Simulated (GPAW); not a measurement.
### Screening of a field by stanene monolayer

The cell holds 2 atoms: 2 Sn. Cell: a = 4.665 Å, b = 4.665 Å, c = 18.848 Å, α = 90.0°, β = 90.0°, γ = 120.0°. Vacuum lies along c.

- method: GPAW, PAW setups; slab in vacuum (and 2 further levels or steps)
- program: GPAW 26.7.0
- settings of one run: mode pw, cutoff 400 eV, PBE, k mesh (9, 9), fermi-dirac smearing, smearing width 0.05 eV, nbands 200, dipole on, probe 6.8 Å, vac 9 Å
- cost: 10 runs, 12 min in all on 1 thread of AMD EPYC 7R13 (Zen 3), shared host (the runs of this entry)
- notes: The slab is only 0.85 Å thick between its outer nuclei, so the values belong to this film more than to the surface of the bulk metal. The layer’s cell and atoms come from the relaxation; spin-orbit coupling and temperature are left out.
- work function, both faces: 4.27 eV
- dipole along the normal: 1.1e-4 e Å, near the numerical noise
- induced dipole per field: 0.399 e Å per V/Å
- out-of-plane polarisability per area, α/(ε0 A): 3.83 Å

The field induces 0.399 e Å per V/Å, a polarisable thickness α/(ε0 A) of 3.83 Å beside 0.848 Å between the outermost nuclei. A perfect conductor would give the distance between its two image planes; a dielectric of thickness t gives t(1 - 1/ε). The induced dipole is linear in the field over this range.

[Hosts, paths, dates, database ids (printed as entryN), source tags and the programs' standing remarks are cut or masked in the printed files.]
